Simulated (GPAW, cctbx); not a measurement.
## How far are the atoms of Ti3AlC from free atoms?

Aim: compute the bonding part of the density of Ti3AlC, find which reflections carry it, and see how it biases an ordinary refinement.

The structure was built from the perovskite structure type, with a starting volume within about 10 % of a database entry's, and then relaxed; it need not be the stable form. All numbers below are calculated.

## 1. Find the equilibrium geometry

The density hangs on the geometry, so cell and atoms are relaxed first, with the symmetry held. The cutoff is set higher than for the density because stress converges slowly with plane waves.

Settings: GPAW 26.7.0, PBE, 670 eV, 5×5×5 k-points, Fermi–Dirac width 0.1 eV, BFGS to 0.03 eV/Å.

```text
cell
1.0
     4.188494653    0.000000000    0.000000000
     0.000000000    4.188494653    0.000000000
     0.000000000    0.000000000    4.188494653
Al C Ti
1 1 3
Direct
0.000000000 0.000000000 0.000000000
0.500000000 0.500000000 0.500000000
0.000000000 0.500000000 0.500000000
0.500000000 0.000000000 0.500000000
0.500000000 0.500000000 0.000000000
```

```console
$ OMP_NUM_THREADS=1 mpirun -n 4 gpaw python run.py > gpaw.log
```

```text
BFGS:    0      -36.054036        0.089296
BFGS:    1      -36.053676        0.078807
BFGS:    2      -36.052769        0.001821
cell  4.1794 4.1794 4.1794  90.00 90.00 90.00
volume 73.004 A^3, largest force 0.000 eV/A, largest stress 0.02 GPa
```

After 2 steps the volume has changed by -0.6 % and the energy by +0.001 eV; the largest stress left is 0.02 GPa. It took 16 s on 4 cores of Arm Neoverse V2 (shared host), peak memory 0.76 GiB.

Relaxed structure: Pm-3m (no. 221), a = 4.1794 Å, b = 4.1794 Å, c = 4.1794 Å, α = 90.00°, β = 90.00°, γ = 90.00°.

```
atom  mult.    x    y    z
 Ti1      3    0  1/2  1/2
 Al1      1    0    0    0
  C1      1  1/2  1/2  1/2
```

## 2. Density and charge transfer

X-rays see the whole electron density, so the PAW density is rebuilt with its core regions. Subtracting spherical free atoms from the same code cancels the cores and leaves the deformation density Δρ, the part due to bonding.

Settings: PBE, 550 eV, 6×6×6 k-points, Fermi–Dirac width 0.1 eV; primitive cell of 5 atoms.

```console
$ OMP_NUM_THREADS=1 mpirun -n 4 gpaw python run.py > gpaw.log
```

```text
|iter:   1|       0s |  -40.076056 | +0.11 |       |
|iter:   2|       0s |  -38.724615 | -1.13 | -1.04 |
|iter:   3|       1s |  -35.928807 | +0.22 | -1.10 |
...
|iter:  10|       5s |  -35.910819c| -6.11 | -4.28c|
|iter:  11|       5s |  -35.910821c| -7.05 | -4.62c|
|iter:  12|       5s |  -35.910822c| -7.96c| -5.57c|
```

```text
grid (48, 48, 48)  electrons 85.000  moved by bonding 0.909 e
deformation density beyond 0.5 A of the nuclei: max 0.104, min -0.061 e/A^3
atom        x       y       z   Voronoi charge  moment
Ti1    0.0000  0.5000  0.5000      0.192       0.00
Ti2    0.5000  0.0000  0.5000      0.192       0.00
Ti3    0.5000  0.5000  0.0000      0.192       0.00
Al4    0.0000  0.0000  0.0000      0.019       0.00
C 5    0.5000  0.5000  0.5000     -0.595       0.00
mean inner potential of superposed free atoms 21.928 V
total magnetic moment 0.000 muB
```

Deformation density in a plane through the shortest contact of the Ti atom at the origin, in 0.01 e/Å³ (clipped at ±99); x from -1.6 to 3.7 Å, y from 2.4 down to -2.4 Å:

```text
 -3  -4  -2   0   1   1   0  -2  -4  -3   .   .  -4  -4  -2   1
 -6  -5  -2   1   2   2   1  -2  -5  -5   .   .  -5  -5  -2   1
 -3  -3  -2   0   1   1   0  -2  -3  -4  -3  -2  -4  -3  -1   0
  1   0  -1  -2  -2  -2  -2  -1   0   1   2   1   1   0  -1  -2
  8   5   0  -3  -5  -5  -4   0   4   8  10  10   8   4  -1  -4
 10   8   1  -3   .   .  -3   1   8  10   .   .  10   7   0  -3
  8   9   2  -3   .   .  -3   1   9   8   .   .   9   9   0  -4
 10   8   1  -3   .   .  -3   1   8  10   .   .  10   7   0  -3
  8   5   0  -3  -5  -5  -4   0   4   8  10  10   8   4  -1  -4
  1   0  -1  -2  -2  -2  -2  -1   0   1   2   1   1   0  -1  -2
 -3  -3  -2   0   1   1   0  -2  -3  -4  -3  -2  -4  -3  -1   0
 -6  -5  -2   1   2   2   1  -2  -5  -5   .   .  -5  -5  -2   1
 -3  -4  -2   0   1   1   0  -2  -4  -3   .   .  -4  -4  -2   1
```

Atoms in or within 0.15 Å of the plane: Ti (0.0, 0.0), Ti (2.1, 2.1), Ti (2.1, -2.1), C (2.1, 0.0) Å. Dots mark points within about 0.45 Å of a nucleus; large values next to them are atomic features.

C gains most (-0.59 e) and Ti loses most (+0.19 e), as electronegativity suggests. Such charges fall far short of formal ones, since overlapping free atoms already put density on their neighbours. Along the shortest contact from the Ti atom at the map's origin, Ti–C at 2.09 Å, Δρ is +0.06 e/Å³ at the midpoint and highest, +0.10, 1.41 Å from Ti (points within 0.5 Å of a nucleus left out): little sits at the middle, as in a polar contact, whose build-up shifts to the more electronegative atom. At the midpoints of other shortest contacts it is 0.00 (Ti–Ti, 2.96 Å) e/Å³. Point values carry grid noise of about 0.01 e/Å³. The run needed 12 iterations, 11 s.

## 3. From the density to structure factors

The Fourier components of Δρ, added to those of the free atoms, give the static X-ray structure factors; the Mott–Bethe relation turns them into the Fourier components V of the potential that fast electrons feel.

```text
static structure factors of the conventional cell: F in electrons, V (Mott-Bethe) in volts
   h  k  l      d  |F| table  |F| free   |F| DFT   change   |V| free  |V| DFT  change %
   0  1  0  4.1794    12.749    12.723    13.105    0.382     2.497    2.079    -16.8
   0  1  1  2.9553     3.318     3.262     2.885   -0.377     0.144    0.063    -56.2
   1  1  1  2.4130    53.069    52.906    52.300   -0.606     7.346    7.567      3.0
   0  2  0  2.0897    56.301    56.168    55.989   -0.178     7.905    7.954      0.6
   0  2  1  1.8691     8.602     8.590     8.630    0.040     1.406    1.397     -0.6
   1  2  1  1.7062     2.879     2.868     2.924    0.056     0.024    0.014    -42.6
   0  2  2  1.4776    46.370    46.351    46.365    0.014     5.298    5.296     -0.0
   1  2  2  1.3931     6.654     6.691     6.621   -0.070     1.013    1.021      0.8
   0  3  0  1.3931     6.654     6.691     6.635   -0.055     1.013    1.019      0.7
   0  3  1  1.3216     2.271     2.297     2.293   -0.004     0.077    0.078      0.6
   1  3  1  1.2601    37.603    37.618    37.669    0.051     3.528    3.523     -0.1
   2  2  2  1.2065    40.207    40.251    40.250   -0.001     4.090    4.090      0.0
   0  3  2  1.1592     5.666     5.719     5.684   -0.035     0.783    0.786      0.4
   1  3  2  1.1170     1.912     1.952     1.937   -0.014     0.082    0.083      1.4
```

The largest X-ray change is -0.61 e on 111, 1.1 % of |F|. For electrons V goes as (Z − F)/g², so a change of F counts against Z − F, which is small at low angle and wherever the atoms' terms cancel: |V| of 011 moves by -56.2 % (0.14 to 0.06 V) against -11.6 % in |F|. These compare absolute values; so weak a component may also change sign. The tabulated Hartree–Fock atoms differ from the free DFT atoms by up to 0.16 e, so the choice of reference atom matters too.

## 4. Convergence

Cutoff and k-mesh: one is changed at a time, to find what the result needs.

```csv
run,ΔF 111 (e),ΔF 010 (e),ΔF 011 (e),q(C) (e),moved (e),time
550 eV 6×6×6,-0.606,+0.382,-0.377,-0.595,0.909,11 s
250 eV 6×6×6,-0.583,+0.357,-0.350,-0.560,0.925,5.4 s
350 eV 6×6×6,-0.607,+0.377,-0.375,-0.590,0.915,7.4 s
750 eV 6×6×6,-0.606,+0.382,-0.377,-0.598,0.907,16 s
550 eV 2×2×2,-0.611,+0.389,-0.399,-0.606,0.952,7.3 s
550 eV 3×3×3,-0.609,+0.379,-0.375,-0.593,0.907,6.9 s
```

Within 0.01 e of the base on all three: 550 eV 3×3×3, 350 eV 6×6×6 and 750 eV 6×6×6. The largest error, 0.027 e, comes with 250 eV 6×6×6. Times are from shared hosts.

## 5. Refining ordinary atoms against data with bonding

Routine crystallography fits spherical atoms. To see the bias, intensities are simulated from tabulated atoms plus the DFT change ΔF, so that bonding alone can misfit (3406 reflections of the full sphere, merged to the counts below, to 0.45 Å, 0.5 % proportional noise plus counting noise, assumed isotropic U as listed, Δρ smeared by the mean U) and refined with cctbx over different ranges.

| range | data | R1 | GooF | U Ti1 (true 0.005) | U Al1 (true 0.0059) | U C1 (true 0.0071) | largest shift (Å) | Δρ max, min (e/Å³) |
| --- | --- | --- | --- | --- | --- | --- | --- | --- |
| all data | 119 | 0.0038 | 1.92 | 0.0050 | 0.0058 | 0.0070 | 0.0000 | 0.16, -0.09 |
| low resolution, d > 0.84 | 24 | 0.0052 | 3.99 | 0.0049 | 0.0056 | 0.0069 | 0.0000 | 0.12, -0.05 |
| high order, d < 0.75 | 86 | 0.0030 | 0.95 | 0.0050 | 0.0058 | 0.0071 | 0.0000 | 0.08, -0.04 |
| occupancies free, d > 0.7 | 39 | 0.0042 | 2.65 | 0.0049 | 0.0056 | 0.0086 | 0.0000 | 0.12, -0.06 |

With all data GooF is 1.92, so the misfit of spherical atoms stands above the noise; the top residual peak lies 0.76 Å from C and 1.33 Å from Ti. No U is off by more than 3 s.u. at low resolution. Symmetry fixes every coordinate, so the shifts are zero by construction. With Ti1 held at 1 and the scale free, the other occupancies refine to Al1 0.999(0.004) and C1 1.046(0.012), on sites that are all full: they absorb part of the misfit, and only ratios to the fixed site mean anything.

## 6. Answer

Bonding moves 0.91 e in the primitive cell of Ti3AlC and changes the structure factors of the conventional cell in the table above by at most 0.61 e (111, 1.1 %), and among reflections above 2 % of the strongest by up to 11.6 % (011). The shortest bond, Ti–C, has Δρ = +0.06 e/Å³ at its midpoint, low for a shared bond; with the charge transfer this is a polar contact. Within 0.01 e of the base on all three: 550 eV 3×3×3, 350 eV 6×6×6 and 750 eV 6×6×6. The largest error, 0.027 e, comes with 250 eV 6×6×6. With all data GooF is 1.92, so the misfit of spherical atoms stands above the noise. Limits: static density, frozen cores, no spin–orbit coupling.

[Outputs are excerpts: Python notices, other lines and further rows are left out; steps that failed or that the build refused (PBEsol, TPSS) are not shown.]

[Logs are printed without paths, hosts, clocks, repeated set-up lines and the standing remarks that a program may print on its own settings, such as how far it seeks lower states.]
